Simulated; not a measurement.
# SrTiO3 (001), TiO2 faces on Al(100): work function and capacitance, part 3 of 5

Aim: how a film of SrTiO3 (001), TiO2 faces changes the work function of Al(100), and how thick it looks to a field.

Plane-wave DFT, PBE-D3(BJ), built-in PAW.

So far, work function, upper face (eV): step 2 (the bare metal) 4.25; step 3 (16 atoms, units 1) 3.81.

## Step 7: Film on the metal, relaxed, 21 atoms, units 2

This step: plane-wave DFT, PBE-D3(BJ), built-in PAW.

System of this step: 2 units of SrTiO3 (001), TiO2 faces on Al(100). The cell holds 21 atoms: 8 Al, 3 Ti, 8 O and 2 Sr. Cell: a = 3.905 Å, b = 3.905 Å, c = 34.065 Å, α = 90.0°, β = 90.0°, γ = 90.0°. Regions: metal, 8 atoms (8 Al); film, 13 atoms (3 Ti, 8 O and 2 Sr). Vacuum lies along c.

The next thickness, treated alike, to see whether the work function has settled and what the added layers screen.

Input file input.yaml:

```yaml
crystal:
  lattice:
    - [3.905, 0.0, 0.0]
    - [0.0, 3.905, 0.0]
    - [0.0, 0.0, 34.0648006161]
  atoms:
    - { symbol: Al, position: [0.0, 0.5, 0.264202339] }
    - { symbol: Al, position: [0.5, 0.0, 0.264202339] }
    - { symbol: Al, position: [0.0, 0.0, 0.3254072632] }
    - { symbol: Al, position: [0.5, 0.5, 0.3254072632] }
    - { symbol: Al, position: [0.0, 0.5, 0.3866121873] }
    - { symbol: Al, position: [0.5, 0.0, 0.3866121873] }
    - { symbol: Al, position: [0.0, 0.0, 0.4478171115] }
    - { symbol: Al, position: [0.5, 0.5, 0.4478171115] }
    - { symbol: Ti, position: [0.5, 0.0, 0.5065287424] }
    - { symbol: O, position: [0.0, 0.0, 0.5065287424] }
    - { symbol: O, position: [0.5, 0.5, 0.5065287424] }
    - { symbol: Sr, position: [0.0, 0.5, 0.5638459721] }
    - { symbol: O, position: [0.5, 0.0, 0.5638459721] }
    - { symbol: Ti, position: [0.5, 0.0, 0.6211632017] }
    - { symbol: O, position: [0.0, 0.0, 0.6211632017] }
    - { symbol: O, position: [0.5, 0.5, 0.6211632017] }
    - { symbol: Sr, position: [0.0, 0.5, 0.6784804314] }
    - { symbol: O, position: [0.5, 0.0, 0.6784804314] }
    - { symbol: Ti, position: [0.5, 0.0, 0.735797661] }
    - { symbol: O, position: [0.0, 0.0, 0.735797661] }
    - { symbol: O, position: [0.5, 0.5, 0.735797661] }
kpoints:
  mp_grid: { grid: [10, 10, 1] }
hamiltonian:
  xc: pbe
  dispersion: d3bj
scf:
  occupations: { method: fermi_dirac, width: 0.1 }
  convergence: { dr2_threshold: 1.0e-09 }
efield:
  axis: 3
  dipole_correction: true
  ramp_position: 0.97
  ramp_width: 0.06
relax:
  f_tol: 0.01
  max_steps: 90
  constraints: [{ sites: [0, 1, 2, 3] }]
output:
  dos: { projected: true, e_range: [-8, 6] }
  bader: true
  write_potential: true
  write_density: true
  volumetric_format: npy
  elf: true
```

Started as:

```console
$ dft run input.yaml --threads 4 --pin off --max-ram 8192MiB --backend cpu --events-out ev --progress --plain --runs-dir out
```

Numbers of over 12 decimals in the logs are rounded to 6 here.

The log of the run:

```text
[...]
Crystal: 21 atoms, lattice volume = 519.455 Å³
Basis set: ecut = 420 eV, 10257 PW (Γ), exchange–correlation on 54×54×480 points (8 copies of the dense FFT grid, shifted against one another)
Bands: 85, of which v1, the nominal top of the filled ones, is band 64 counted from 1 (63 counted from 0)
Symmetry: 8 space group operations
[...]
k-points: 21 of 100
[...]
SCF iter   1: F=—  HF=-23450.287065 eV  |F-HF|=—  |Δ(HF+E_count)|=         —  Δρ=3.52e-3  dr2=1.71e0  ethr=1.77e-3  p=-0.059 e·Å  D=-2.04e-2 V/Å  ΔV_dip=0.70 eV  dr2_dipole=1.46e0  V_vac-E_F(+/−)=4.75/4.05 eV  ⟨swp⟩=8.2  Hψ=9313  notcnv=0  defer=17
[...]
SCF iter  13: F=-23450.232876 eV  HF=-23450.232876 eV  |F-HF|=6.55e-9  |Δ(HF+E_count)|=   4.42e-8  Δρ=3.23e-7  dr2=6.52e-10  ethr=1.00e-12  p=0.031 e·Å  D=1.09e-2 V/Å  ΔV_dip=-0.37 eV  dr2_dipole=1.39e-13  V_vac-E_F(+/−)=3.97/4.34 eV  ⟨swp⟩=17.6  Hψ=13955  notcnv=0
SCF 1 converged in 13 iterations: F = -23450.232876 eV  dr2 = 6.52e-10
[...]
relax step   1: F+E_penalty+E_count = -23450.23287645 eV  Δ(F+E_penalty+E_count) = +0.000e0 eV  max|allowed force component| = 1.941e0 eV/Å  Δτ_max = 0.0000 Å  (13 SCF iters, accepted)
[...]
SCF iter  13: F=-23450.381073 eV  HF=-23450.381073 eV  |F-HF|=6.80e-10  |Δ(HF+E_count)|=   3.22e-9  Δρ=2.27e-7  dr2=2.95e-10  ethr=1.00e-12  p=0.047 e·Å  D=1.65e-2 V/Å  ΔV_dip=-0.56 eV  dr2_dipole=6.10e-12  V_vac-E_F(+/−)=3.78/4.34 eV  ⟨swp⟩=16.0  Hψ=12330  notcnv=0
SCF 2 converged in 13 iterations: F = -23450.381073 eV  dr2 = 2.95e-10
relax step   2: F+E_penalty+E_count = -23450.38107284 eV  Δ(F+E_penalty+E_count) = -1.482e-1 eV  max|allowed force component| = 1.617e0 eV/Å  Δτ_max = 0.1949 Å  (13 SCF iters, accepted)
SCF iter   1: F=—  HF=-23450.462201 eV  |F-HF|=—  |Δ(HF+E_count)|=         —  Δρ=6.35e-3  dr2=9.68e-1  ethr=1.88e-3  p=0.047 e·Å  D=1.65e-2 V/Å  ΔV_dip=-0.56 eV  dr2_dipole=4.44e-3  V_vac-E_F(+/−)=3.74/4.30 eV  ⟨swp⟩=4.5  Hψ=4518  notcnv=0  defer=22
[...]
SCF iter  14: F=-23450.337800 eV  HF=-23450.337800 eV  |F-HF|=4.91e-10  |Δ(HF+E_count)|=  2.47e-10  Δρ=1.72e-7  dr2=2.00e-10  ethr=1.00e-12  p=-0.027 e·Å  D=-9.42e-3 V/Å  ΔV_dip=0.32 eV  dr2_dipole=6.65e-12  V_vac-E_F(+/−)=4.66/4.34 eV  ⟨swp⟩=9.0  Hψ=10394  notcnv=0
SCF 3 converged in 14 iterations: F = -23450.337800 eV  dr2 = 2.00e-10
relax step   3: F+E_penalty+E_count = -23450.33779999 eV  Δ(F+E_penalty+E_count) = +4.327e-2 eV  max|allowed force component| = 2.765e0 eV/Å  Δτ_max = 0.0928 Å  (14 SCF iters, rejected (line search))
[...]
relax step   4: F+E_penalty+E_count = -23450.45717532 eV  Δ(F+E_penalty+E_count) = -7.610e-2 eV  max|allowed force component| = 2.320e-1 eV/Å  Δτ_max = 0.0457 Å  (14 SCF iters, accepted)
[...]
relax step   5: F+E_penalty+E_count = -23450.46336484 eV  Δ(F+E_penalty+E_count) = -6.190e-3 eV  max|allowed force component| = 1.338e-1 eV/Å  Δτ_max = 0.0140 Å  (11 SCF iters, accepted)
[...]
relax step   6: F+E_penalty+E_count = -23450.46126189 eV  Δ(F+E_penalty+E_count) = +2.103e-3 eV  max|allowed force component| = 3.974e-1 eV/Å  Δτ_max = 0.0322 Å  (11 SCF iters, rejected (line search))
[...]
relax step   7: F+E_penalty+E_count = -23450.46759065 eV  Δ(F+E_penalty+E_count) = -4.226e-3 eV  max|allowed force component| = 2.218e-2 eV/Å  Δτ_max = 0.0154 Å  (12 SCF iters, accepted)
[...]
relax step   8: F+E_penalty+E_count = -23450.46782593 eV  Δ(F+E_penalty+E_count) = -2.353e-4 eV  max|allowed force component| = 1.310e-2 eV/Å  Δτ_max = 0.0084 Å  (10 SCF iters, accepted)
[...]
relax step   9: F+E_penalty+E_count = -23450.46783609 eV  Δ(F+E_penalty+E_count) = -1.016e-5 eV  max|allowed force component| = 1.059e-2 eV/Å  Δτ_max = 0.0017 Å  (8 SCF iters, accepted)
SCF iter   1: F=—  HF=-23450.467442 eV  |F-HF|=—  |Δ(HF+E_count)|=         —  Δρ=2.84e-5  dr2=8.59e-6  ethr=3.98e-7  p=0.026 e·Å  D=9.19e-3 V/Å  ΔV_dip=-0.31 eV  dr2_dipole=6.21e-7  V_vac-E_F(+/−)=4.03/4.34 eV  ⟨swp⟩=2.0  Hψ=2626  notcnv=0
[...]
SCF iter   7: F=-23450.467842 eV  HF=-23450.467842 eV  |F-HF|=2.40e-10  |Δ(HF+E_count)|=  3.02e-10  Δρ=2.41e-7  dr2=2.36e-10  ethr=1.00e-12  p=0.026 e·Å  D=9.19e-3 V/Å  ΔV_dip=-0.31 eV  dr2_dipole=1.16e-12  V_vac-E_F(+/−)=4.03/4.34 eV  ⟨swp⟩=10.3  Hψ=11658  notcnv=0
SCF 10 converged in 7 iterations: F = -23450.467842 eV  dr2 = 2.36e-10
relax step  10: F+E_penalty+E_count = -23450.46784169 eV  Δ(F+E_penalty+E_count) = -5.603e-6 eV  max|allowed force component| = 1.823e-3 eV/Å  Δτ_max = 0.0009 Å  (7 SCF iters, accepted)
[...]
SCF converged after 7 iterations
Free energy (F): -23450.467842 eV
[...]
Internal energy: -23450.292676 eV  (E = F + TS)
E sigma→0 (E₀):  -23450.380259 eV
Entropy (-TS):   -0.175166 eV (-8.341 meV/atom)
Fermi energy:    3.540794 eV
Dipole field:    D = 0.009190 V/Å  (p = 0.026381 e·Å, saw-weighted, corrected)
Work function:   Φ+ = 4.0277 eV   Φ− = 4.3407 eV
[...]
--- Forces (eV/Å), atoms counted from 1 ---
  atom   1  Al     0.00000000     0.00000000    -0.00115786
  atom   2  Al    -0.00000000     0.00000000    -0.01602556
  atom   3  Al    -0.00000000     0.00000000     0.00850872
  atom   4  Al     0.00000000     0.00000000     0.00850872
  atom   5  Al    -0.00000000     0.00000000     0.00073505
  atom   6  Al    -0.00000000     0.00000000    -0.00024257
  atom   7  Al     0.00000000     0.00000000    -0.00045011
  atom   8  Al    -0.00000000     0.00000000    -0.00045011
  atom   9  Ti    -0.00000000     0.00000000     0.00182287
  atom  10  O      0.00000000     0.00000000    -0.00019858
  atom  11  O      0.00000000     0.00000000    -0.00019858
  atom  12  Sr    -0.00000000     0.00000000    -0.00022805
  atom  13  O      0.00000000     0.00000000    -0.00003068
  atom  14  Ti     0.00000000     0.00000000    -0.00105198
  atom  15  O      0.00000000     0.00000000     0.00076854
  atom  16  O     -0.00000000     0.00000000     0.00076854
  atom  17  Sr     0.00000000     0.00000000    -0.00025880
  atom  18  O     -0.00000000     0.00000000    -0.00038728
  atom  19  Ti     0.00000000     0.00000000     0.00089007
  atom  20  O     -0.00000000     0.00000000    -0.00064629
  atom  21  O      0.00000000     0.00000000    -0.00064629
  max |Σ_I F_I| component: 2.98e-5 eV/Å
--- Band table (eV; the first three rows and the last of 21) ---
  k-point 0: bands = [... 60 lower, 2.4101, 2.8353, 2.8933, 3.4230, 3.4230, 3.4824, 3.5858, 3.8378, ... 17 higher]
  k-point 1: bands = [... 60 lower, 2.4876, 2.9256, 3.1527, 3.4472, 3.6830, 3.7658, 3.7897, 4.0667, ... 17 higher]
  k-point 2: bands = [... 60 lower, 2.5588, 2.7176, 3.1934, 3.5256, 3.9473, 4.0786, 4.2099, 4.2790, ... 17 higher]
  k-point 20: bands = [... 60 lower, 1.2200, 1.2200, 1.4432, 2.2983, 2.9421, 3.5646, 4.1922, 4.1922, ... 17 higher]
--- Relaxed structure (10 steps of the walk, 8 accepted, 0 SCFs on fresh bases) ---
  F+E_penalty+E_count = -23450.46784169 eV   max|allowed force component| = 1.823e-3 eV/Å
  atoms:
    - { symbol: Al, position: [0.0, 0.500000, 0.264202] }
    - { symbol: Al, position: [0.500000, 0.0, 0.264202] }
    - { symbol: Al, position: [0.0, 0.0, 0.325407] }
    - { symbol: Al, position: [0.500000, 0.500000, 0.325407] }
    - { symbol: Al, position: [0, 0.500000, 0.388128] }
    - { symbol: Al, position: [0.500000, 0.0, 0.385123] }
    - { symbol: Al, position: [0, 0.0, 0.447077] }
    - { symbol: Al, position: [0.500000, 0.500000, 0.447077] }
    - { symbol: Ti, position: [0.500000, 0.0, 0.507512] }
    - { symbol: O, position: [0, 0.0, 0.504109] }
    - { symbol: O, position: [0.500000, 0.500000, 0.504109] }
    - { symbol: Sr, position: [0, 0.500000, 0.566447] }
    - { symbol: O, position: [0.500000, 0.0, 0.563323] }
    - { symbol: Ti, position: [0.500000, 0.0, 0.621562] }
    - { symbol: O, position: [0, 0.0, 0.620721] }
    - { symbol: O, position: [0.500000, 0.500000, 0.620721] }
    - { symbol: Sr, position: [0, 0.500000, 0.683573] }
    - { symbol: O, position: [0.500000, 0.0, 0.679426] }
    - { symbol: Ti, position: [0.500000, 0.0, 0.733798] }
    - { symbol: O, position: [0, 0.0, 0.736358] }
    - { symbol: O, position: [0.500000, 0.500000, 0.736358] }
--- Bader charges: 21 sites ---
  site symbol  charge [e]  shift [e]
     0     Al      0.0277     0.0001
     1     Al      0.0092     0.0001
     2     Al     -0.0199     0.0000
     3     Al     -0.0199     0.0000
     4     Al      0.1742     0.0000
     5     Al      0.0324     0.0000
     6     Al      0.3447     0.0004
     7     Al      0.3446     0.0004
     8     Ti      1.9280     0.0036
     9      O     -1.4354     0.0008
    10      O     -1.4354     0.0008
    11     Sr      1.5909     0.0000
    12      O     -1.2740     0.0016
    13     Ti      2.1965     0.0037
    14      O     -1.2792     0.0013
    15      O     -1.2793     0.0013
    16     Sr      1.5806     0.0000
    17      O     -1.2380     0.0023
    18     Ti      2.1888     0.0045
    19      O     -1.2183     0.0014
    20      O     -1.2183     0.0014
  estimated error of the sums over rays = 6.0e-4 e
```

The job ended after 10 min (4 threads of Intel Xeon at 2.50GHz (Skylake/Cascade Lake), shared host; peak memory 1.9 GiB; 39 min of CPU time).

Relaxation path:

| step | energy less that of the first step (eV) | largest force component (eV/Å) |
| --- | --- | --- |
| 1 | 0.0000 | 1.9411 |
| 2 | -0.1482 | 1.6166 |
| 3 | -0.1049 | 2.7653 |
| 4 | -0.2243 | 0.2320 |
| 5 | -0.2305 | 0.1338 |
| 6 | -0.2284 | 0.3974 |
| 7 | -0.2347 | 0.0222 |
| 8 | -0.2350 | 0.0131 |
| 9 | -0.2350 | 0.0106 |
| 10 | -0.2350 | 0.0018 |

Relaxation steps 3, 6 were tried and not accepted.

The run keeps the 8 symmetry operations that it works with, so distortions that break them were not tested.

The atoms that moved most (Å):

| atom | dx | dy | dz | length |
| --- | --- | --- | --- | --- |
| Sr17 | 0.000 | 0.000 | 0.173 | 0.173 |
| Sr12 | 0.000 | 0.000 | 0.089 | 0.089 |
| O11 | 0.000 | 0.000 | -0.082 | 0.082 |
| O10 | 0.000 | 0.000 | -0.082 | 0.082 |
| Ti19 | 0.000 | 0.000 | -0.068 | 0.068 |
| Al5 | 0.000 | 0.000 | 0.052 | 0.052 |
| Al6 | 0.000 | 0.000 | -0.051 | 0.051 |
| Ti9 | 0.000 | 0.000 | 0.033 | 0.033 |

Final coordinates:

```cif
data_structure
_symmetry_space_group_name_H-M 'P 1'
_symmetry_Int_Tables_number 1
_cell_length_a 3.9050
_cell_length_b 3.9050
_cell_length_c 34.0648
_cell_angle_alpha 90.000
_cell_angle_beta 90.000
_cell_angle_gamma 90.000
_cell_volume 519.45
loop_
_atom_site_label
_atom_site_type_symbol
_atom_site_fract_x
_atom_site_fract_y
_atom_site_fract_z
_atom_site_occupancy
Al1 Al 0.00000 0.50000 0.26420 1
Al2 Al 0.50000 0.00000 0.26420 1
Al3 Al 0.00000 0.00000 0.32541 1
Al4 Al 0.50000 0.50000 0.32541 1
Al5 Al 0.00000 0.50000 0.38813 1
Al6 Al 0.50000 0.00000 0.38512 1
Al7 Al 0.00000 0.00000 0.44708 1
Al8 Al 0.50000 0.50000 0.44708 1
Ti9 Ti 0.50000 0.00000 0.50751 1
O10 O 0.00000 0.00000 0.50411 1
O11 O 0.50000 0.50000 0.50411 1
Sr12 Sr 0.00000 0.50000 0.56645 1
O13 O 0.50000 0.00000 0.56332 1
Ti14 Ti 0.50000 0.00000 0.62156 1
O15 O 0.00000 0.00000 0.62072 1
O16 O 0.50000 0.50000 0.62072 1
Sr17 Sr 0.00000 0.50000 0.68357 1
O18 O 0.50000 0.00000 0.67943 1
Ti19 Ti 0.50000 0.00000 0.73380 1
O20 O 0.00000 0.00000 0.73636 1
O21 O 0.50000 0.50000 0.73636 1
```

This step gave:

```yaml
energy_at_zero_smearing: -23450.3803 eV
work_function_upper_face: 4.028 eV
work_function_lower_face: 4.341 eV
dipole_along_the_normal: 0.02638 e·Å
step_between_the_vacuum_levels: -0.3130 eV
```

The density of states has structure finer than the step of the table below, so its rows give means over 0.5 eV, whole bins alone (the curve runs from -8 to 2 eV). Peaks (eV: height): -6.07: 23.1, -5.54: 20.0, -3.54: 31.9, -3.40: 24.6, -2.60: 20.6, 1.51: 24.1, 1.72: 20.1.

Density of states against energy, zero at the Fermi level; means over each step:

energy (eV), density of states (states/eV a cell) and a bar from the least value:
```
     -7.5        3.7 
     -7.0        5.5 ####
     -6.5        8.1 ##########
     -6.0       13.7 #######################
     -5.5       15.2 ###########################
     -5.0       13.9 ########################
     -4.5       11.3 ##################
     -4.0        9.3 #############
     -3.5       16.6 ##############################
     -3.0       11.2 #################
     -2.5        9.8 ##############
     -2.0        5.1 ###
     -1.5        4.0 #
     -1.0        4.0 #
     -0.5        4.3 #
      0.0        5.2 ###
      0.5        6.7 #######
      1.0       10.0 ###############
      1.5       14.7 ##########################
```

Projected DOS per atom over height of the atomic layer and energy from the Fermi level. Layers: Al2 Al2 Al2 Al2 TiO2 SrO TiO2 SrO TiO2 from below.

Ten even steps from '0' (0.00 states/eV) to '9' (1.48 states/eV), each cell a mean:
```
322271917
212160515
333250303
212130201
322220100
322210000
322200000
322200001
221100003
222100225
322210549
222123716
222155916
111132316
222134436
111136786
111175865
122163852
111174430
111171000
121240000
111110000
```
Columns: height of the atomic layer (Å) from 9 to 25.1 (not evenly spaced); rows upwards: energy from the Fermi level (eV) from -7.95 to 1.95.

Electrostatic potential energy in the ca plane at fractional y = 0.000, with atoms of Al and Ti and O within 0.2 Å of it. With pseudopotentials it is smooth inside the atoms' cores, unlike the true potential.

Ten even steps from '0' (-39 eV) to '9' (7 eV), each cell a mean:
```
75689999866765730059999999400699999993017999
56899999875557885689999999866899999998579999
88887668888888875568999998755789999986568999
99865656899999741126842586311378425752125899
99866875799999620014500165100155001530003799
99865765799999720015610275100266102641013799
99876557899998853247986897533589768864246899
67888888987678887789999999877899999998789999
65799999865656862379999999623799999996238999
86689999856875720049999998200499999982006999
```
Columns run along c (16.0 Å, from fractional 0.33 to 0.80 of the cell; values clipped at the 3rd and 97th percentile), rows up along a (3.9 Å). Atoms in or near the plane, at fractional coordinates: Al at (0.39, 0.50), Al at (0.45, 0.00), Ti at (0.51, 0.50), O at (0.50, 0.00), O at (0.56, 0.50), Ti at (0.62, 0.50), O at (0.62, 0.00), O at (0.68, 0.50), Ti at (0.73, 0.50), O at (0.74, 0.00).

ELF in the ca plane at fractional y = 0.000, with atoms of Al and Ti and O within 0.2 Å of it. It is the smooth field of the valence electrons, not physical close to the nuclei.

Ten even steps from '0' (0.00) to '9' (0.81), each cell a mean:
```
01554334540003897896100028978961000389789852
35765556664334578862122114788730121147898631
66776567656775212211378731132113786212321110
45662014544664147762699962577527999527774000
34540212432453273163784873712638848645067200
34541103433563265463797972745628979646476100
56675346655775125531599951355216998414641000
57776666666664344431146312444311453123454321
03664445651013699994100016999951000279999742
21553234530204895697100038956972000489479852
```
Columns run along c (16.0 Å, from fractional 0.33 to 0.80 of the cell), rows up along a (3.9 Å). Atoms in or near the plane, at fractional coordinates: Al at (0.39, 0.50), Al at (0.45, 0.00), Ti at (0.51, 0.50), O at (0.50, 0.00), O at (0.56, 0.50), Ti at (0.62, 0.50), O at (0.62, 0.00), O at (0.68, 0.50), Ti at (0.73, 0.50), O at (0.74, 0.00).

Valence density in the ca plane at fractional y = 0.000, with atoms of Al and Ti and O within 0.2 Å of it. It is the smooth field of the valence electrons, not physical close to the nuclei.

Ten even steps from '0' (0.01 × 1e0 e/Å³) to '9' (9.72 × 1e0 e/Å³), each cell a mean:
```
00000000000000025410000000254100000002541000
00000000000000001100000000011000000000110000
00000000000000000000000000000000000000000000
00000000000000014520023100254100231003530000
00000000000000038951147411499401574127971000
00000000000000027841135310387301353115851000
00000000000000001210001000022000110001210000
00000000000000000000000000000000000000000000
00000000000000013210000000132100000001320000
00000000000000026620000000366200000003751000
```
Columns run along c (16.0 Å, from fractional 0.33 to 0.80 of the cell), rows up along a (3.9 Å). Atoms in or near the plane, at fractional coordinates: Al at (0.39, 0.50), Al at (0.45, 0.00), Ti at (0.51, 0.50), O at (0.50, 0.00), O at (0.56, 0.50), Ti at (0.62, 0.50), O at (0.62, 0.00), O at (0.68, 0.50), Ti at (0.73, 0.50), O at (0.74, 0.00).

The relaxation took 10 steps and lowered the energy by 0.23 eV; the largest force on the free atoms ends at 0.0018 eV/Å.

The work function is now 4.03 eV, -0.22 eV from the bare metal.

## Step 8: Single point, 21 atoms, units 2, field 0.1 V/Å

Input file input.yaml:

```yaml
crystal:
  lattice:
    - [3.905, 0.0, 0.0]
    - [0.0, 3.905, 0.0]
    - [0.0, 0.0, 34.0648006161]
  atoms:
    - { symbol: Al, position: [0.0, 0.5, 0.264202339] }
    - { symbol: Al, position: [0.5, 0.0, 0.264202339] }
    - { symbol: Al, position: [0.0, 0.0, 0.3254072632] }
    - { symbol: Al, position: [0.5, 0.5, 0.3254072632] }
    - { symbol: Al, position: [0.0, 0.5, 0.3881284812] }
    - { symbol: Al, position: [0.5, 0.0, 0.3851226237] }
    - { symbol: Al, position: [0.0, 0.0, 0.4470769113] }
    - { symbol: Al, position: [0.5, 0.5, 0.4470769113] }
    - { symbol: Ti, position: [0.5, 0.0, 0.5075119056] }
    - { symbol: O, position: [0.0, 0.0, 0.5041086615] }
    - { symbol: O, position: [0.5, 0.5, 0.5041086615] }
    - { symbol: Sr, position: [0.0, 0.5, 0.5664469307] }
    - { symbol: O, position: [0.5, 0.0, 0.563323337] }
    - { symbol: Ti, position: [0.5, 0.0, 0.6215621863] }
    - { symbol: O, position: [0.0, 0.0, 0.6207211336] }
    - { symbol: O, position: [0.5, 0.5, 0.6207211336] }
    - { symbol: Sr, position: [0.0, 0.5, 0.6835728188] }
    - { symbol: O, position: [0.5, 0.0, 0.6794262649] }
    - { symbol: Ti, position: [0.5, 0.0, 0.7337984297] }
    - { symbol: O, position: [0.0, 0.0, 0.7363576514] }
    - { symbol: O, position: [0.5, 0.5, 0.7363576514] }
kpoints:
  mp_grid: { grid: [10, 10, 1] }
hamiltonian:
  xc: pbe
  dispersion: d3bj
scf:
  occupations: { method: fermi_dirac, width: 0.1 }
  convergence: { dr2_threshold: 1.0e-10 }
efield:
  axis: 3
  dipole_correction: true
  ramp_position: 0.97
  ramp_width: 0.06
  amplitude: 0.1
output:
  write_potential: true
  write_density: true
  volumetric_format: npy
```

The log of the run:

```text
[...]
Crystal: 21 atoms, lattice volume = 519.455 Å³
Basis set: ecut = 420 eV, 10257 PW (Γ)
Bands: 85, of which v1, the nominal top of the filled ones, is band 64 counted from 1 (63 counted from 0)
Symmetry: 8 space group operations
[...]
k-points: 21 of 100
[...]
k-point 0: bands = [... 60 lower, 2.3792, 2.8041, 2.8623, 3.3966, 3.3966, 3.4521, 3.5566, 3.8065, ... 17 higher]
  k-point 1: bands = [... 60 lower, 2.4566, 2.8944, 3.1218, 3.4209, 3.6528, 3.7414, 3.7608, 4.0505, ... 17 higher]
  k-point 2: bands = [... 60 lower, 2.5227, 2.6867, 3.1621, 3.4999, 3.9175, 4.0555, 4.1850, 4.2504, ... 17 higher]
  k-point 20: bands = [... 60 lower, 1.1919, 1.1919, 1.4186, 2.3130, 2.9086, 3.5293, 4.1584, 4.1584, ... 17 higher]
[key lines of the parts left out:]
SCF converged after 22 iterations
Free energy (F): -23450.477967 eV
Fermi energy:    3.509972 eV
Dipole field:    D = 0.062879 V/Å  (p = 0.180506 e·Å, saw-weighted, corrected)
```

Elapsed: 2.3 min, on 4 threads; peak memory 1.9 GiB; 8.7 min of CPU time.

The dipole is 0.181 e·Å.

(Part 3 of 5 ends here.)

[Logs are printed without paths, hosts, clocks, repeated set-up lines and the standing remarks that a program may print on its own settings, such as how far it seeks lower states.]

[Hosts, paths, dates, database ids (printed as entryN), source tags and the programs' standing remarks are cut or masked in the printed files.]

[Maps of the electrostatic potential energy from the program leave out the sawtooth potential of an applied field or a dipole correction, so their vacuum need not be flat; planar profiles and work functions include it.]
